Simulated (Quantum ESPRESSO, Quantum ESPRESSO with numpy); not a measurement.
# Strain and the band edges of LuSb (invented, zincblende type), part 2 of 2

Aim: how do the band edges of LuSb (invented, zincblende type) move and split under small strains? The cell was relaxed beforehand at this level; its volume lies 29.9 % under that of the starting entry.

Quantum ESPRESSO 7.5; DFT PBEsol, scalar-relativistic, plane waves, PseudoDojo stringent norm-conserving pseudopotentials.

So far. Step 10 (Ground state of the strained cell: along z, -1 %): The run ends at a pressure of 0.40 GPa.

## Step 14: Ground state of the strained cell: shear along [111], -1 %

The same strain reversed: the difference of the two runs gives the linear term.

The cell differs from the one that the last finished run ended in (a 4.820 → 4.724 Å, b 4.820 → 4.724 Å, c 4.820 → 4.724 Å, α 58.7 → 61.3°, β 58.7 → 61.3°, γ 58.7 → 61.3°).

relax.in reads:

```
&CONTROL
  calculation   = 'relax'
  prefix        = 'x'
  outdir        = './tmp'
  pseudo_dir    = './pseudo'
  tprnfor       = .true.
  tstress       = .true.
  forc_conv_thr = 1.5d-04
  etot_conv_thr = 1.0d-06
  nstep         = 40
/
&SYSTEM
  ibrav       = 0
  nat         = 2
  ntyp        = 2
  ecutwfc     = 100.0
  occupations = 'fixed'
  nbnd        = 26
/
&ELECTRONS
  conv_thr         = 1.0d-10
  mixing_beta      = 0.7
  electron_maxstep = 100
/
&IONS
/
ATOMIC_SPECIES
 Lu    174.9668  Lu.upf
 Sb    121.7600  Sb.upf
CELL_PARAMETERS angstrom
    -0.067481403    3.340329433    3.340329433
     3.340329433   -0.067481403    3.340329433
     3.340329433    3.340329433   -0.067481403
ATOMIC_POSITIONS crystal
 Lu     0.000000000   0.000000000   0.000000000
 Sb     0.250000000   0.250000000   0.250000000
K_POINTS automatic
 6 6 6 0 0 0
```

On the command line:

```bash
$ OMP_NUM_THREADS=1 mpirun -n 4 pw.x -nk 4 -in relax.in > relax.out
```

Run time: 3.4 min. Hardware: 4 MPI ranks of Arm Neoverse V1, shared host; peak memory 0.3 GiB.

The relaxation ends 4.4 meV an atom lower, with a largest force of 7.0e-5 eV/Å.

## Step 15: Strained cell: shear along [111], -1 %

bands.in reads:

```
&CONTROL
  verbosity = 'high'
  calculation   = 'bands'
  prefix        = 'x'
  outdir        = './tmp'
  pseudo_dir    = './pseudo'
/
&SYSTEM
  nbnd = 31
  ibrav       = 0
  nat         = 2
  ntyp        = 2
  ecutwfc     = 100.0
  occupations = 'fixed'
/
&ELECTRONS
  diago_full_acc = .true.
  diago_thr_init = 1.0d-9
  conv_thr         = 1.0d-10
  mixing_beta      = 0.7
  electron_maxstep = 100
/
ATOMIC_SPECIES
 Lu    174.9668  Lu.upf
 Sb    121.7600  Sb.upf
CELL_PARAMETERS angstrom
    -0.067481403    3.340329433    3.340329433
     3.340329433   -0.067481403    3.340329433
     3.340329433    3.340329433   -0.067481403
ATOMIC_POSITIONS crystal
 Lu    -0.002378683  -0.002378683  -0.002378683
 Sb     0.252378683   0.252378683   0.252378683
K_POINTS crystal
 6
   0.000000000  0.500000000  0.500000000 1
   0.500000000  0.000000000  0.500000000 1
   0.500000000  0.500000000  0.000000000 1
   0.000000000  0.500000000  0.500000000 1
   0.500000000  0.000000000  0.500000000 1
   0.500000000  0.500000000  0.000000000 1
```

On the command line:

```bash
$ OMP_NUM_THREADS=1 mpirun -n 4 pw.x -nk 4 -in bands.in > bands.out
```

Elapsed: 4.6 s, on 4 MPI ranks; peak memory 0.3 GiB; 18 s of CPU time.

From the highest filled level of the list; bands 1 to 24 are filled. Levels at the listed points:

| k1 | k2 | k3 | band 22 (eV) | band 23 (eV) | band 24 (eV) | band 25 (eV) | band 26 (eV) | band 27 (eV) |
| --- | --- | --- | --- | --- | --- | --- | --- | --- |
| 0 | 0.5 | 0.5 | -2.384 | -0.1327 | 0 | 1.389 | 2.377 | 3.831 |
| 0.5 | 0 | 0.5 | -2.384 | -0.1327 | 0 | 1.389 | 2.377 | 3.831 |
| 0.5 | 0.5 | 0 | -2.384 | -0.1327 | 0 | 1.389 | 2.377 | 3.831 |
| 0 | 0.5 | 0.5 | -2.384 | -0.1327 | 0 | 1.389 | 2.377 | 3.831 |
| 0.5 | 0 | 0.5 | -2.384 | -0.1327 | 0 | 1.389 | 2.377 | 3.831 |
| 0.5 | 0.5 | 0 | -2.384 | -0.1327 | 0 | 1.389 | 2.377 | 3.831 |

## Step 16: Deformation potentials

Levels of different cells share no zero. Differences between bands need none; single edges are taken against the potential at the nuclei and a deep semicore band.

This step: DFT PBEsol, scalar-relativistic, plane waves, PseudoDojo stringent norm-conserving pseudopotentials (Quantum ESPRESSO with numpy post-processing).

Numbers from this step:

* bulk modulus: 41.2 GPa
* conduction volume potential: 1.208 eV, from the deepest semicore band
* valence volume potential: -0.175 eV, from the deepest semicore band
* C11: 43.5 GPa
* C12: 40 GPa
* C44: 6 GPa
* Ξu of the X valleys: -1.726 eV, Herring-Vogt Xi_u of that conduction valley
* effective acoustic potentials: 2.03 eV, electrons, as the scattering model takes them: the volume part, with a shear part where a uniaxial potential or b and d were obtained; below cubic symmetry the r.m.s. over the strain directions that were run, each counted once
* volume deformation potential of the gap: 1.383 eV, dE_gap/dlnV
* pressure coefficient of the gap: -33.6 meV/GPa

Central differences at +-0.01; hydro per unit volume strain; trig: xy = yz = xz; mean over a degenerate set; potential at the nuclei: smooth potential under a Gaussian of 0.2 Å, mean over atoms; neither reference gives absolute potentials. Deformation, by row:

| strain | band | point | kx (Å⁻¹) | ky (Å⁻¹) | kz (Å⁻¹) | dE/d(strain), from the electrostatic potential at the nuclei (eV) | the same from the deepest semicore band (eV) | lowest branch less the mean (eV) | highest branch less the mean (eV) |
| --- | --- | --- | --- | --- | --- | --- | --- | --- | --- |
| hydro | conduction | X | -0.931 | 0 | 0 | 2.652 | 1.208 | - | - |
| hydro | valence | X | -0.931 | 0 | 0 | 1.269 | -0.175 | 0 | 0 |
| zz | conduction | X | -0.931 | 0 | 0 | 3.23 | 1.784 | - | - |
| zz | conduction | X | 0 | 0 | -0.931 | 1.504 | 0.058 | - | - |
| zz | valence | X | -0.931 | 0 | 0 | -0.069 | -1.515 | -0.61 | 0.61 |
| zz | valence | X | 0 | 0 | -0.931 | 3.961 | 2.515 | 0 | 0 |
| trig | conduction | X | -0.931 | 0 | 0 | -0.02 | -0.017 | - | - |
| trig | valence | X | -0.931 | 0 | 0 | 0.02 | 0.023 | -6.788 | 6.788 |

One per cent more volume, by uniform scaling, moves the gap of 1.45 eV by +14 meV.

## Step 17: What came out

| Item | Value |
| --- | --- |
| bulk modulus | 41.2 GPa |
| conduction volume potential | 1.208 eV, from the deepest semicore band |
| valence volume potential | -0.175 eV, from the deepest semicore band |
| C11 | 43.5 GPa |
| C12 | 40 GPa |
| C44 | 6 GPa |
| Ξu of the X valleys | -1.726 eV, Herring-Vogt Xi_u of that conduction valley |
| effective acoustic potentials | 2.03 eV, electrons, as the scattering model takes them: the volume part, with a shear part where a uniaxial potential or b and d were obtained; below cubic symmetry the r.m.s. over the strain directions that were run, each counted once |
| volume deformation potential of the gap | 1.383 eV, dE_gap/dlnV |
| pressure coefficient of the gap | -33.6 meV/GPa |

**Reading.** The gap changes by 1.38 eV per unit of uniform volume strain, and by -34 meV per GPa of hydrostatic pressure. Uniform shrinking of the cell narrows the gap. A stretch along a cube axis splits the equivalent conduction valleys, which repopulates them and changes the conductivity mass. Differences between bands need no reference. Shifts of a single edge depend on the reference, and neither one used here is absolute. Spin–orbit coupling is left out, which can shift and split bands of the heavier elements. The structure was built on a prototype and is not known to exist; its stability against other structures was not tested.

[Launcher and loader lines and one remark on files are left out of these logs.]

[Logs are printed without paths, hosts, clocks, repeated set-up lines and the standing remarks that a program may print on its own settings, such as how far it seeks lower states.]

[Hosts, paths, dates, database ids (printed as entryN), source tags and the programs' standing remarks are cut or masked in the printed files.]
